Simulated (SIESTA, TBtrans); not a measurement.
**Transport through 13 atomic layers of GaAs(001), As-terminated, between Pd(100) leads (relaxed at zero bias, lead layers held)**

Which level of theory is enough for the transmission of 13 atomic layers of GaAs(001), As-terminated, between Pd(100) leads (relaxed at zero bias, lead layers held)? The current runs along the third cell vector; the first and last atoms are layers of the leads.

Main program and level: SIESTA 5.4.2 and TBtrans 5.4.2; PBE, numerical atomic orbitals (DZP), PseudoDojo norm-conserving files converted to PSML; other levels are named step by step, in the first sound run; inputs show where later runs differ.

In doubt: a PseudoDojo file used here is known to give poor structures and forces, which bears on pressures, cells, forces and phonons.

## 1. Starting point

The cell holds 39 atoms: 26 Pd, 7 As and 6 Ga. Cell: a = 3.940 Å, b = 3.940 Å, c = 44.945 Å, α = 90.0°, β = 90.0°, γ = 90.0°. Regions: left electrode layer, 8 atoms (8 Pd); scattering region, 23 atoms (10 Pd, 7 As and 6 Ga); right electrode layer, 8 atoms (8 Pd). The structure's axis is c.

## 2. Relaxing the channel

The cell was put together by a script, and a conductance hangs on how the channel binds, so the channel relaxes first, in a cell of fixed length. The input lists the atoms that are held; the electrode layers are among them, since they must match the electrode run.

Input file RELAX.fdf:

```
SystemLabel RELAX
NumberOfAtoms 39
NumberOfSpecies 3
%block ChemicalSpeciesLabel
  1 46 Pd
  2 33 As
  3 31 Ga
%endblock ChemicalSpeciesLabel
LatticeConstant 1.0 Ang
%block LatticeVectors
  3.940000 0.000000 0.000000
  0.000000 3.940000 0.000000
  0.000000 0.000000 44.945341
%endblock LatticeVectors
AtomicCoordinatesFormat Ang
%block AtomicCoordinatesAndAtomicSpecies
  0.000000 0.000000 0.985000 1
  1.970000 1.970000 0.985000 1
  1.970000 0.000000 2.955000 1
  0.000000 1.970000 2.955000 1
  0.000000 0.000000 4.925000 1
  1.970000 1.970000 4.925000 1
  1.970000 0.000000 6.895000 1
  0.000000 1.970000 6.895000 1
  0.000000 0.000000 8.865000 1
  1.970000 1.970000 8.865000 1
  1.970000 0.000000 10.835000 1
  0.000000 1.970000 10.835000 1
  0.000000 0.000000 12.622372 2
  1.970000 0.000000 14.099922 3
  1.970000 1.970000 15.577472 2
  0.000000 1.970000 17.055021 3
  0.000000 0.000000 18.532571 2
  1.970000 0.000000 20.010121 3
  1.970000 1.970000 21.487670 2
  0.000000 1.970000 22.965220 3
  0.000000 0.000000 24.442770 2
  1.970000 0.000000 25.920319 3
  1.970000 1.970000 27.397869 2
  0.000000 1.970000 28.875419 3
  0.000000 0.000000 30.352968 2
  1.970000 0.000000 32.140341 1
  0.000000 1.970000 32.140341 1
  0.000000 0.000000 34.110341 1
  1.970000 1.970000 34.110341 1
  1.970000 0.000000 36.080341 1
  0.000000 1.970000 36.080341 1
  0.000000 0.000000 38.050341 1
  1.970000 1.970000 38.050341 1
  1.970000 0.000000 40.020341 1
  0.000000 1.970000 40.020341 1
  0.000000 0.000000 41.990341 1
  1.970000 1.970000 41.990341 1
  1.970000 0.000000 43.960341 1
  0.000000 1.970000 43.960341 1
%endblock AtomicCoordinatesAndAtomicSpecies
XC.Functional GGA
XC.Authors PBE
PAO.BasisSize DZP
PAO.EnergyShift 0.01 Ry
PAO.SplitNorm 0.15
Mesh.Cutoff 200 Ry
ElectronicTemperature 1200 K
Spin non-polarized
MaxSCFIterations 100
SCF.MustConverge false
SCF.DM.Tolerance 0.001
SCF.H.Tolerance 0.01 eV
SCF.Mixer.Method Pulay
SCF.Mixer.Weight 0.1
SCF.Mixer.History 8
WriteMullikenPop 1
%block kgrid.MonkhorstPack
  4 0 0 0.0
  0 4 0 0.0
  0 0 1 0.0
%endblock kgrid.MonkhorstPack
Diag.ParallelOverK true
MD.TypeOfRun Broyden
MD.Steps 14
MD.MaxForceTol 0.1 eV/Ang
MD.MaxDispl 0.15 Ang
Geometry.Must.Converge false
WriteForces true
WriteMDXmol true
%block Geometry.Constraints
  atom [1 -- 8]
  atom [32 -- 39]
%endblock Geometry.Constraints
```

Command:

```bash
> OMP_NUM_THREADS=1 mpirun -n 4 siesta RELAX.fdf > relax.out
```

The log of the run:

```text
[set-up: chosen lines alone; mixer, timer, moment and ruler lines and repeats of a warning are left out throughout]
                           *  WELCOME TO SIESTA  *
reinit: Reading from file RELAX.fdf
reinit: System Label: RELAX
Semicore shell(s) with  8 electrons included in the valence for Pd
Semicore shell(s) with 10 electrons included in the valence for As
Semicore shell(s) with 10 electrons included in the valence for Ga
%block PAO.Basis                 # Define Basis set
# WARNING: This information might be incomplete!
Pd                    5                    # Species label, number of l-shells
 n=4   0   1                         # n, l, Nzeta
   2.568
   1.000
 n=5   0   2                         # n, l, Nzeta
   7.504      5.540
   1.000      1.000
 n=4   1   1                         # n, l, Nzeta
   2.914
   1.000
 n=5   1   1                         # n, l, Nzeta
   7.504
   1.000
 n=4   2   2                         # n, l, Nzeta
   4.908      3.224
   1.000      1.000
As                    4                    # Species label, number of l-shells
 n=4   0   2                         # n, l, Nzeta
   4.878      3.442
   1.000      1.000
 n=4   1   2                         # n, l, Nzeta
   6.330      4.543
   1.000      1.000
 n=3   2   1                         # n, l, Nzeta
   2.547
   1.000
 n=4   2   1                         # n, l, Nzeta
   6.330
   1.000
Ga                    4                    # Species label, number of l-shells
 n=4   0   2                         # n, l, Nzeta
   5.761      4.135
   1.000      1.000
 n=4   1   2                         # n, l, Nzeta
   7.969      5.866
   1.000      1.000
 n=3   2   1                         # n, l, Nzeta
   3.094
   1.000
 n=4   2   1                         # n, l, Nzeta
   7.969
   1.000
%endblock PAO.Basis
siesta: System type = bulk
initatomlists: Number of atoms, orbitals, and projectors:     39   728   702
redata: Spin configuration                          = none
redata: Mesh Cutoff                                 =   200.0000 Ry
redata: Max. number of SCF Iter                     =      100
Total number of electrons:   651.000000
siesta: k-grid: Number of k-points = 11
  [ 1 -- 8 ]
  [ 32 -- 39 ]
                        Begin Broyden opt. move =      0
Attempting to read DM from file... Failed...
InitMesh: MESH = 36 x 36 x 384 = 497664
InitMesh: Mesh cutoff (required, used) =   200.000   201.741 Ry
[...]
iscf     Eharris(eV)        E_KS(eV)     FreeEng(eV)     dDmax    Ef(eV) dHmax(eV)
   scf:    1  -127656.363192  -128259.446203  -128261.010196  1.024152 -4.720482109.253374
   scf:    2   842890.553347   189910.771720   189909.464104 13.149650  1.144558**********
   scf:    3  -109135.301617  -127733.983824  -127735.183535 13.155626 -4.035409189.093578
   scf:    4  -128603.059471  -128455.650238  -128457.295441  0.228866 -4.613167 52.622147
   scf:    5  -128374.641953  -128438.375112  -128440.027392  0.079382 -4.636076 64.778931
   scf:    6  -128429.877887  -128450.850981  -128452.504784  0.028215 -4.637476 55.231116
   scf:    7  -128508.980053  -128487.670230  -128489.307202  0.048325 -4.646099 34.389933
   scf:    8  -128499.407323  -128498.285091  -128499.922794  0.039745 -4.656595 25.749615
   scf:    9  -128508.789467  -128506.759465  -128508.401392  0.030722 -4.665982 13.393909
   scf:   10  -128507.846140  -128507.771425  -128509.399000  0.035612 -4.696862 11.746168
   scf:   11  -128509.946595  -128509.541393  -128511.168788  0.017786 -4.706646  4.296354
   scf:   12  -128509.670426  -128509.624673  -128511.250082  0.006737 -4.712675  3.320983
[... 121 or more further cycles, with the geometry moves between them ...]
   scf:    5  -128510.758549  -128509.025398  -128510.575119  0.029524 -4.676086  8.903413
   scf:    6  -128509.377391  -128510.075621  -128511.624457  0.011757 -4.674938  1.828726
   scf:    7  -128510.119142  -128510.200980  -128511.752819  0.004823 -4.671207  1.824145
   scf:    8  -128510.234960  -128510.242093  -128511.794398  0.001929 -4.670717  0.990999
   scf:    9  -128510.259508  -128510.257635  -128511.810567  0.000956 -4.670271  0.181302
   scf:   10  -128510.258379  -128510.258862  -128511.811669  0.000446 -4.670458  0.056978
   scf:   11  -128510.258932  -128510.258988  -128511.811767  0.000173 -4.670434  0.043650
   scf:   12  -128510.259067  -128510.259040  -128511.811795  0.000089 -4.670443  0.025697
   scf:   13  -128510.259259  -128510.259179  -128511.811838  0.000349 -4.670483  0.038095
   scf:   14  -128510.259324  -128510.259274  -128511.811868  0.000226 -4.670521  0.016884
   scf:   15  -128510.259170  -128510.259240  -128511.811848  0.000064 -4.670506  0.033573
   scf:   16  -128510.259327  -128510.259297  -128511.811875  0.000119 -4.670527  0.005728
SCF Convergence by DM+H criterion
max |DM_out - DM_in|         :     0.0001194717
max |H_out - H_in|      (eV) :     0.0057282920
SCF cycle converged after 16 iterations
[...]
siesta: E_KS(eV) =          -128510.2593
[...]
Max    0.095628    constrained
[...]
outcoor: Relaxed atomic coordinates (Ang):
[...]
siesta: Final energy (eV):
siesta:  Band Struct. =  -19546.915712
siesta:       Kinetic =   56903.992115
siesta:       Hartree =  235920.525299
siesta:         Edftu =       0.000000
siesta:       Eso     =       0.000000
siesta:    Ext. field =       0.000000
siesta:         Exch. =  -21651.641404
siesta:         Corr. =   -1259.449863
siesta:     Bulk bias =       0.000000
siesta:   Exch.-corr. =  -22911.091268
siesta:  Ion-electron = -530655.018566
siesta:       Ion-ion =  132231.333123
siesta:       Ekinion =       0.000000
siesta: D3 dispersion =       0.000000
siesta:         Total = -128510.259297
siesta:         Fermi =      -4.670527
[...]
WARNING: BASIS_ENTHALPY and BASIS_HARRIS_ENTHALPY files are deprecated. They will be removed in future releases.
[...]
Job completed
Job completed
```

Elapsed: 12 min, on 4 MPI ranks of Arm Neoverse V2, shared host; peak memory 1.5 GiB.

Relaxation path:

```
step  energy less that of the first step (eV)
   1                                   0.0000
   2                                  -0.1774
   3                                  -0.4674
   4                                  -0.4625
   5                                  -0.4844
```

The atoms that moved most (Å):

```csv
atom,dx,dy,dz,length
As13,0.000,0.000,-0.143,0.143
As25,0.000,0.000,0.140,0.140
Pd26,0.000,0.000,-0.100,0.100
Pd12,0.000,0.000,0.099,0.099
Pd28,0.000,0.000,-0.028,0.028
Pd9,0.000,0.000,0.028,0.028
Pd11,0.000,0.000,-0.023,0.023
Pd27,0.000,0.000,0.023,0.023
```

The relaxed structure:

```xyz
39
Lattice="3.9400 0.0000 0.0000 0.0000 3.9400 0.0000 0.0000 0.0000 44.9453" Properties=species:S:1:pos:R:3 pbc="T T T"
Pd    0.0000    0.0000    0.9850
Pd    1.9700    1.9700    0.9850
Pd    1.9700    0.0000    2.9550
Pd    0.0000    1.9700    2.9550
Pd    0.0000    0.0000    4.9250
Pd    1.9700    1.9700    4.9250
Pd    1.9700    0.0000    6.8950
Pd    0.0000    1.9700    6.8950
Pd    0.0000    0.0000    8.8931
Pd    1.9700    1.9700    8.8519
Pd    1.9700    0.0000   10.8121
Pd    0.0000    1.9700   10.9336
As    0.0000    0.0000   12.4797
Ga    1.9700    0.0000   14.1125
As    1.9700    1.9700   15.5884
Ga    0.0000    1.9700   17.0734
As    0.0000    0.0000   18.5406
Ga    1.9700    0.0000   20.0148
As    1.9700    1.9700   21.4862
Ga    0.0000    1.9700   22.9593
As    0.0000    0.0000   24.4343
Ga    1.9700    0.0000   25.9031
As    1.9700    1.9700   27.3902
Ga    0.0000    1.9700   28.8643
As    0.0000    0.0000   30.4934
Pd    1.9700    0.0000   32.0407
Pd    0.0000    1.9700   32.1632
Pd    0.0000    0.0000   34.0819
Pd    1.9700    1.9700   34.1246
Pd    1.9700    0.0000   36.0859
Pd    0.0000    1.9700   36.0738
Pd    0.0000    0.0000   38.0503
Pd    1.9700    1.9700   38.0503
Pd    1.9700    0.0000   40.0203
Pd    0.0000    1.9700   40.0203
Pd    0.0000    0.0000   41.9903
Pd    1.9700    1.9700   41.9903
Pd    1.9700    0.0000   43.9603
Pd    0.0000    1.9700   43.9603
```

This step gave:

| Property | Result |
| --- | --- |
| free energy | -128511.8119 eV |
| Fermi energy | -4.671 eV |
| orbitals | 728 |
| largest force component on a free atom | 0.09563 eV/Å |
| geometry steps | 6 |

The path lists 5 of the run's 6 geometries; the energy of the last one is missing from the table. From the first geometry to the last the energy changes by -0.479 eV.

## 3. One principal layer of the lead

This step: PBE, numerical atomic orbitals (DZP), PseudoDojo norm-conserving files converted to PSML; periodic bulk run (SIESTA 5.4.2).

System of this step: principal layer of the lead. The cell holds 8 atoms: 8 Pd. Its edges and angles: a = 3.940 Å, b = 3.940 Å, c = 7.880 Å, α = 90.0°, β = 90.0°, γ = 90.0°. The structure's axis is c.

The half-infinite leads enter through self-energies, which come from the Hamiltonian of one bulk principal layer. This run also gives the lead's Fermi level, to which the junction is matched.

Input file ELEC.fdf:

```
SystemLabel ELEC
NumberOfAtoms 8
NumberOfSpecies 3
%block ChemicalSpeciesLabel
  1 46 Pd
  2 33 As
  3 31 Ga
%endblock ChemicalSpeciesLabel
LatticeConstant 1.0 Ang
%block LatticeVectors
  3.940000 0.000000 0.000000
  0.000000 3.940000 0.000000
  0.000000 0.000000 7.880000
%endblock LatticeVectors
AtomicCoordinatesFormat Ang
%block AtomicCoordinatesAndAtomicSpecies
  0.000000 0.000000 0.985000 1
  1.970000 1.970000 0.985000 1
  1.970000 0.000000 2.955000 1
  0.000000 1.970000 2.955000 1
  0.000000 0.000000 4.925000 1
  1.970000 1.970000 4.925000 1
  1.970000 0.000000 6.895000 1
  0.000000 1.970000 6.895000 1
%endblock AtomicCoordinatesAndAtomicSpecies
XC.Functional GGA
XC.Authors PBE
PAO.BasisSize DZP
PAO.EnergyShift 0.01 Ry
PAO.SplitNorm 0.15
Mesh.Cutoff 300 Ry
ElectronicTemperature 300 K
Spin non-polarized
MaxSCFIterations 200
SCF.MustConverge true
SCF.DM.Tolerance 0.0001
SCF.H.Tolerance 0.001 eV
SCF.Mixer.Method Pulay
SCF.Mixer.Weight 0.05
SCF.Mixer.History 10
WriteMullikenPop 1
%block kgrid.MonkhorstPack
  8 0 0 0.0
  0 8 0 0.0
  0 0 12 0.0
%endblock kgrid.MonkhorstPack
Diag.ParallelOverK true
TS.HS.Save true
TS.DE.Save true
```

Command:

```bash
> OMP_NUM_THREADS=1 mpirun -n 4 siesta ELEC.fdf > periodic.lead.out
```

The log of the run:

```text
[set-up: chosen lines alone; mixer, timer, moment and ruler lines and repeats of a warning are left out throughout]
                           *  WELCOME TO SIESTA  *
reinit: Reading from file ELEC.fdf
reinit: System Label: ELEC
Semicore shell(s) with  8 electrons included in the valence for Pd
Semicore shell(s) with 10 electrons included in the valence for As
Semicore shell(s) with 10 electrons included in the valence for Ga
%block PAO.Basis                 # Define Basis set
# WARNING: This information might be incomplete!
Pd                    5                    # Species label, number of l-shells
 n=4   0   1                         # n, l, Nzeta
   2.568
   1.000
 n=5   0   2                         # n, l, Nzeta
   7.504      5.540
   1.000      1.000
 n=4   1   1                         # n, l, Nzeta
   2.914
   1.000
 n=5   1   1                         # n, l, Nzeta
   7.504
   1.000
 n=4   2   2                         # n, l, Nzeta
   4.908      3.224
   1.000      1.000
As                    4                    # Species label, number of l-shells
 n=4   0   2                         # n, l, Nzeta
   4.878      3.442
   1.000      1.000
 n=4   1   2                         # n, l, Nzeta
   6.330      4.543
   1.000      1.000
 n=3   2   1                         # n, l, Nzeta
   2.547
   1.000
 n=4   2   1                         # n, l, Nzeta
   6.330
   1.000
Ga                    4                    # Species label, number of l-shells
 n=4   0   2                         # n, l, Nzeta
   5.761      4.135
   1.000      1.000
 n=4   1   2                         # n, l, Nzeta
   7.969      5.866
   1.000      1.000
 n=3   2   1                         # n, l, Nzeta
   3.094
   1.000
 n=4   2   1                         # n, l, Nzeta
   7.969
   1.000
%endblock PAO.Basis
siesta: System type = bulk
initatomlists: Number of atoms, orbitals, and projectors:      8   152   144
redata: Spin configuration                          = none
redata: Mesh Cutoff                                 =   300.0000 Ry
redata: Max. number of SCF Iter                     =      200
Total number of electrons:   144.000000
siesta: k-grid: Number of k-points = 424
Attempting to read DM from file... Failed...
InitMesh: MESH = 48 x 48 x 90 = 207360
InitMesh: Mesh cutoff (required, used) =   300.000   360.524 Ry
[...]
iscf     Eharris(eV)        E_KS(eV)     FreeEng(eV)     dDmax    Ef(eV) dHmax(eV)
   scf:    1   -29450.066745   -29485.292289   -29485.331885  0.466571 -4.824968  2.659064
   scf:    2   -29486.029108   -29485.668582   -29485.708199  0.018758 -4.911695  2.321378
   scf:    3   -29487.309479   -29486.851105   -29486.894308  0.125806 -5.512921  0.027051
   scf:    4   -29486.844147   -29486.848242   -29486.892102  0.005801 -5.543916  0.088212
   scf:    5   -29486.850481   -29486.850116   -29486.894755  0.006351 -5.534620  0.002425
   scf:    6   -29486.848281   -29486.849373   -29486.894194  0.002843 -5.549142  0.050518
   scf:    7   -29486.850560   -29486.850156   -29486.894755  0.002949 -5.534422  0.003205
   scf:    8   -29486.850127   -29486.850142   -29486.894756  0.000171 -5.535401  0.000379
mix: Pulay -- inversion failed, > SVD [rank/size] 4 / 7
   scf:    9   -29486.850152   -29486.850147   -29486.894757  0.000037 -5.535517  0.000171
SCF Convergence by DM+H criterion
max |DM_out - DM_in|         :     0.0000367673
max |H_out - H_in|      (eV) :     0.0001705823
SCF cycle converged after 9 iterations
[...]
siesta: E_KS(eV) =           -29486.8501
[...]
Max    0.006461    constrained
[...]
siesta: Final energy (eV):
siesta:  Band Struct. =   -4726.571936
siesta:       Kinetic =    9874.526635
siesta:       Hartree =    5747.681278
siesta:         Edftu =       0.000000
siesta:       Eso     =       0.000000
siesta:    Ext. field =       0.000000
siesta:         Exch. =   -4340.853594
siesta:         Corr. =    -261.008606
siesta:     Bulk bias =       0.000000
siesta:   Exch.-corr. =   -4601.862201
siesta:  Ion-electron =  -22291.705460
siesta:       Ion-ion =  -18215.490399
siesta:       Ekinion =       0.000000
siesta: D3 dispersion =       0.000000
siesta:         Total =  -29486.850147
siesta:         Fermi =      -5.535517
[...]
WARNING: BASIS_ENTHALPY and BASIS_HARRIS_ENTHALPY files are deprecated. They will be removed in future releases.
[...]
Mulliken Atomic Populations:
Atom #   charge [q] valence [e]  Species
     1     0.000000   18.000000  Pd
     2     0.000000   18.000000  Pd
     3     0.000000   18.000000  Pd
     4     0.000000   18.000000  Pd
     5    -0.000000   18.000000  Pd
     6    -0.000000   18.000000  Pd
     7    -0.000000   18.000000  Pd
     8    -0.000000   18.000000  Pd
--------------------
 Total    -0.000000
[...]
Job completed
Job completed
```

The job ended after 26 s (4 MPI ranks; peak memory 0.9 GiB).

Numbers from this step:

| Item | Value |
| --- | --- |
| free energy | -29486.8948 eV |
| Fermi energy | -5.536 eV |
| orbitals | 152 |
| largest coupling past the next principal layer | 0 eV |

SIESTA lists orbital radii in bohr. The longest on the lead's atoms, 7.50 bohr, is 3.97 Å, so two such orbitals overlap up to 7.94 Å; the nearest atoms of layers two apart are 10.05 Å apart. The projectors of the pseudopotentials let the Hamiltonian reach a little farther than the overlap.

A principal layer may touch only the next one. The stored Hamiltonian has no element past the next layer.

(Continued in part 2 of 3.)

[Logs are printed without paths, hosts, clocks, repeated set-up lines and the standing remarks that a program may print on its own settings, such as how far it seeks lower states.]

[Hosts, paths, dates, database ids (printed as entryN), source tags and the programs' standing remarks are cut or masked in the printed files.]

[The hand estimate by Mott's formula is printed only where it lies within 25 % of the full integral.]
